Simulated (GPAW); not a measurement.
# Work function of 1T-SnSSe monolayer at several levels, part 2 of 2

Aim: the work function of both faces of 1T-SnSSe monolayer, and its spread over functionals and bases. Where a layer proves gapped, the work function hangs on where the smearing puts the Fermi level, and the band edges take its place.

GPAW 26.7.0; GPAW, PAW setups; layer in a repeated cell with vacuum, relaxation of atoms and in-plane cell (the session's first sound run).

So far, upper work function (eV): step 3 (the slab's potential, PBE, GPAW) 5.89; step 4 (self-consistent run: xc = "RPBE") 5.79; step 5 (self-consistent run: xc = "vdW-DF2", GPAW, PAW setups, GPAW) 6.29; step 6 (OptPBE vdW: xc = "optPBE-vdW", GPAW, PAW setups, GPAW) 6.11; step 7 (self-consistent run: xc = "revPBE") 5.79.

### 8. Self-consistent run: xc = "LDA"

Level of this step: GPAW, PAW setups; slab in vacuum (GPAW).

The same geometry under LDA, to see how far the functional moves the levels against the vacuum.

run.py reads:

```python
import json
import numpy as np
from ase import Atoms
from gpaw import GPAW, PW

slab = Atoms(
    ['Se', 'Sn', 'S'],
    positions=[
        [1.89039, 1.09142, 8.00000],
        [0.00000, -0.00000, 9.61268],
        [-0.00000, 2.18283, 11.06959]],
    cell=[[3.78077, -0.0, 0.0], [-1.89039, 3.27425, 0.0], [0.0, 0.0, 19.0696]],
    pbc=[True, True, False])

slab.calc = GPAW(mode=PW(400), xc='LDA', kpts={'size': (9, 9, 1), 'gamma': True},
                 occupations={'name': 'fermi-dirac', 'width': 0.05}, nbands='200%',
                 convergence={'density': 1e-05}, maxiter=200,
                 poissonsolver={'dipolelayer': 'xy'},
                 symmetry={'tolerance': 1e-3}, txt='slab.txt')
result = {}
energy = slab.get_potential_energy()
fermi = slab.calc.get_fermi_level()
v = slab.calc.get_electrostatic_potential().mean((0, 1)) - fermi
n = slab.calc.get_pseudo_density().mean((0, 1))
L = slab.cell[2, 2]
z = np.arange(len(v)) * L / len(v)
low, high = slab.positions[:, 2].min(), slab.positions[:, 2].max()
below, above = np.interp([low - 5.8, high + 5.8], z, v)
slopes = [np.interp(x, z, np.gradient(v, z)) for x in (low - 5.8, high + 5.8)]
eps = np.array([[slab.calc.get_eigenvalues(k, s) for k in range(len(slab.calc.get_ibz_k_points()))]
                for s in range(slab.calc.get_number_of_spins())]) - fermi
top, bottom = eps[eps < 0].max(), eps[eps > 0].min()
dipole = slab.get_dipole_moment()[2]
print(f'energy {energy:.4f} eV, Fermi level {fermi:.4f} eV, dipole {dipole:.5f} e A')
print(f'potential 5.8 A off the faces, from the Fermi level: lower {below:.4f} eV, upper {above:.4f} eV')
print(f'slope of the potential there: lower {slopes[0]:.5f}, upper {slopes[1]:.5f} eV/A')
print(f'nearest levels on the mesh: {top:.4f} and {bottom:.4f} eV')
print('magnetic moment', round(slab.get_magnetic_moment(), 3))
result.update(energy=energy, fermi=fermi, dipole=dipole, below=below, above=above, slopes=slopes, edges=[top, bottom],
              z=z.tolist(), v=v.tolist(), n=n.tolist(), positions=slab.positions.tolist(),
              forces=slab.get_forces(apply_constraint=False).tolist(), moments=slab.get_magnetic_moments().tolist())
json.dump(result, open('result.json', 'w'))
```

On the command line:

```console
$ OMP_NUM_THREADS=1 OPENBLAS_NUM_THREADS=1 python run.py
```

What it wrote:

```text
energy -14.2803 eV, Fermi level -2.5727 eV, dipole -0.02047 e A
potential 5.8 A off the faces, from the Fermi level: lower 5.8450 eV, upper 6.1434 eV
slope of the potential there: lower -0.00004, upper 0.00002 eV/A
nearest levels on the mesh: -0.4521 and 0.4439 eV
magnetic moment 0.0
```

Wall time 29 s (1 thread of Arm Neoverse V1, shared host); peak memory 0.19 GiB.

This step gave:

- dipole along the normal: -0.02047 e·Å
- levels nearest the Fermi level on the mesh: -0.4521, 0.4439 eV from the Fermi level
- upper work function: 6.143 eV
- lower work function: 5.845 eV
- upper ionisation energy: 6.595 eV

The electrostatic potential energy of an electron (without an applied field's), less the Fermi level, planar mean by z:

z (Å), electrostatic potential energy of an electron (without an applied field's), less the Fermi level, planar mean (eV) and a bar from the least value:
```
      0.0        6.0 ##############################
      0.5        5.8 ##############################
      1.0        5.8 ##############################
      1.5        5.8 ##############################
      2.0        5.8 ##############################
      2.5        5.8 ##############################
      3.0        5.8 ##############################
      3.5        5.8 ##############################
      4.0        5.8 ##############################
      4.5        5.8 ##############################
      5.0        5.8 ##############################
      5.5        5.8 ##############################
      6.0        5.7 #############################
      6.5        5.4 #############################
      7.0        3.7 ##########################
      7.5       -3.0 ################
      8.0      -14.0 
      8.5       -5.5 #############
      9.0       -5.4 #############
      9.5      -14.2 
     10.0       -9.7 #######
     10.5       -4.7 ##############
     11.0      -11.9 ###
     11.5       -2.9 #################
     12.0        4.0 ###########################
     12.5        5.7 #############################
     13.0        6.0 ##############################
     13.5        6.1 ##############################
     14.0        6.1 ##############################
     14.5        6.1 ##############################
     15.0        6.1 ##############################
     15.5        6.1 ##############################
     16.0        6.1 ##############################
     16.5        6.1 ##############################
     17.0        6.1 ##############################
     17.5        6.1 ##############################
     18.0        6.1 ##############################
     18.5        6.1 ##############################
```

The highest filled level lies 0.452 eV under the Fermi level, so the ionisation energy from the upper face is 6.143 + 0.452 = 6.595 eV, against 6.415 eV in the base run.

### 9. Real-space grid: mode = "fd"

A real-space grid is a second complete basis, so it checks the plane-wave result.

Edit run.py of step 8 so:

```diff
@@ -3,3 +3,3 @@
 from ase import Atoms
-from gpaw import GPAW, PW
+from gpaw import GPAW
 
@@ -14,3 +14,3 @@
 
-slab.calc = GPAW(mode=PW(400), xc='LDA', kpts={'size': (9, 9, 1), 'gamma': True},
+slab.calc = GPAW(mode='fd', h=0.18, xc='PBE', kpts={'size': (9, 9, 1), 'gamma': True},
                  occupations={'name': 'fermi-dirac', 'width': 0.05}, nbands='200%',
```

What it wrote:

```text
energy -12.6848 eV, Fermi level -5.7229 eV, dipole -0.02287 e A
potential 5.8 A off the faces, from the Fermi level: lower 5.5566 eV, upper 5.8892 eV
slope of the potential there: lower -0.00000, upper 0.00000 eV/A
nearest levels on the mesh: -0.5244 and 0.5186 eV
magnetic moment 0.0
```

It took 1.7 min on 1 thread; peak memory 0.54 GiB.

This step gave:

- dipole along the normal: -0.02287 e·Å
- levels nearest the Fermi level on the mesh: -0.5244, 0.5186 eV from the Fermi level
- upper work function: 5.889 eV
- lower work function: 5.557 eV
- upper ionisation energy: 6.414 eV

Table of electrostatic potential energy of an electron (without an applied field's), less the Fermi level, planar mean by z:

| z (Å) | electrostatic potential energy of an electron (without an applied field's), less the Fermi level, planar mean (eV) |
| --- | --- |
| 0 | 5.72 |
| 1 | 5.56 |
| 2 | 5.56 |
| 3 | 5.56 |
| 4 | 5.56 |
| 5 | 5.55 |
| 6 | 5.45 |
| 7 | 3.39 |
| 8 | -14.4 |
| 9 | -5.79 |
| 10 | -10.0 |
| 11 | -12.3 |
| 12 | 3.80 |
| 13 | 5.80 |
| 14 | 5.88 |
| 15 | 5.89 |
| 16 | 5.89 |
| 17 | 5.89 |
| 18 | 5.89 |

The highest filled level lies 0.524 eV under the Fermi level, so the ionisation energy from the upper face is 5.889 + 0.524 = 6.414 eV, against 6.415 eV in the base run.

### 10. Atomic orbitals: mode = "lcao"

Atom-centred orbitals end a few angstrom from the surface, which tests how much the density's tail matters.

Edit run.py of step 9 so:

```diff
@@ -14,4 +14,4 @@
 
-slab.calc = GPAW(mode='fd', h=0.18, xc='PBE', kpts={'size': (9, 9, 1), 'gamma': True},
-                 occupations={'name': 'fermi-dirac', 'width': 0.05}, nbands='200%',
+slab.calc = GPAW(mode='lcao', basis='dzp', h=0.18, xc='PBE', kpts={'size': (9, 9, 1), 'gamma': True},
+                 occupations={'name': 'fermi-dirac', 'width': 0.05}, nbands='120%',
                  convergence={'density': 1e-05}, maxiter=200,
```

What it wrote:

```text
energy -11.7705 eV, Fermi level -5.5732 eV, dipole -0.02623 e A
potential 5.8 A off the faces, from the Fermi level: lower 5.3823 eV, upper 5.7641 eV
slope of the potential there: lower 0.00000, upper 0.00000 eV/A
nearest levels on the mesh: -0.5490 and 0.5360 eV
magnetic moment 0.0
```

It took 28 s on 1 thread; peak memory 0.28 GiB.

Numbers from this step:

* dipole along the normal: -0.02623 e·Å
* levels nearest the Fermi level on the mesh: -0.5490, 0.5360 eV from the Fermi level
* upper work function: 5.764 eV
* lower work function: 5.382 eV
* upper ionisation energy: 6.313 eV

The highest filled level lies 0.549 eV under the Fermi level, so the ionisation energy from the upper face is 5.764 + 0.549 = 6.313 eV, against 6.415 eV in the base run.

### 11. Cost and result by level

Times are for 1 thread of Arm Neoverse V1, shared host. The runs compared:

| no. | run | upper ionisation energy (eV) | time | memory (GiB) |
| --- | --- | --- | --- | --- |
| 1 | pw | 6.415 | 27 s | 0.2 |
| 2 | RPBE | 6.352 | 29 s | 0.2 |
| 3 | vdW DF2 | 6.778 | 37 s | 0.35 |
| 4 | optPBE vdW | 6.638 | 35 s | 0.35 |
| 5 | revPBE | 6.341 | 27 s | 0.2 |
| 6 | LDA | 6.595 | 29 s | 0.19 |
| 7 | fd | 6.414 | 1.7 min | 0.54 |
| 8 | lcao | 6.313 | 28 s | 0.28 |

### 12. Side by side

Results and costs are gathered.

This step: comparison of work functions, dipole and cost (GPAW 26.7.0).

Ladder, by row:

| step | code | work function, upper (eV) | work function, lower (eV) | dipole (e Å) | wall time (s) | peak memory (GiB) | threads |
| --- | --- | --- | --- | --- | --- | --- | --- |
| pw | GPAW | 5.892 | 5.559 | -0.02286 | 27.14 | 0.2 | 1 |
| RPBE | GPAW | 5.791 | 5.447 | -0.0236 | 29.06 | 0.2 | 1 |
| vdW-DF2 | GPAW | 6.292 | 5.921 | -0.02545 | 36.91 | 0.35 | 1 |
| optPBE-vdW | GPAW | 6.113 | 5.769 | -0.02361 | 35.32 | 0.35 | 1 |
| revPBE | GPAW | 5.79 | 5.45 | -0.02328 | 27.14 | 0.2 | 1 |
| LDA | GPAW | 6.143 | 5.845 | -0.02047 | 28.55 | 0.19 | 1 |
| fd | GPAW | 5.889 | 5.557 | -0.02287 | 101.4 | 0.54 | 1 |
| lcao | GPAW | 5.764 | 5.382 | -0.02623 | 28.16 | 0.28 | 1 |

### 13. Outcome

```json
{"work function, upper and lower face (Fermi level placed in the gap by the smearing)": "5.892 and 5.559 eV", "ionisation energy from the upper face (highest filled level on the mesh)": "6.42 eV", "electron affinity from the upper face (lowest empty Kohn-Sham level on the mesh)": "5.38 eV", "dipole along the normal": "-0.0229 e Å"}
```

**Reading.** With plane waves and PBE the ionisation energy from the upper face is 6.42 eV and the Kohn-Sham electron affinity 5.38 eV. The two faces differ by 0.33 eV, the step that the slab's dipole makes (e p/(ε0 A) gives 0.33 eV), so the dipole layer is needed. The levels nearest the Fermi level on the mesh lie 1.04 eV apart, so the slab is gapped there: the smearing puts the Fermi level inside the gap, and from either face the ionisation energy is the work function plus 0.52 eV. Both are Kohn-Sham levels on the mesh, and semilocal gaps are too small, so the affinity tends to come out too large and the ionisation energy too small. Work functions of a gapped slab move with the place of the Fermi level in the gap; over the runs without a planted fault the highest filled level on the mesh lies 6.31 (lcao) to 6.78 eV (vdW-DF2) under the upper vacuum level. The relaxation of atoms and cell ran in a fully periodic cell without the dipole layer, so the atoms of this polar layer felt a small spurious field. The layer's cell and atoms come from the relaxation; spin-orbit coupling and temperature are left out.

[Logs are printed without paths, hosts, clocks, repeated set-up lines and the standing remarks that a program may print on its own settings, such as how far it seeks lower states.]

[Hosts, paths, dates, database ids (printed as entryN), source tags and the programs' standing remarks are cut or masked in the printed files.]
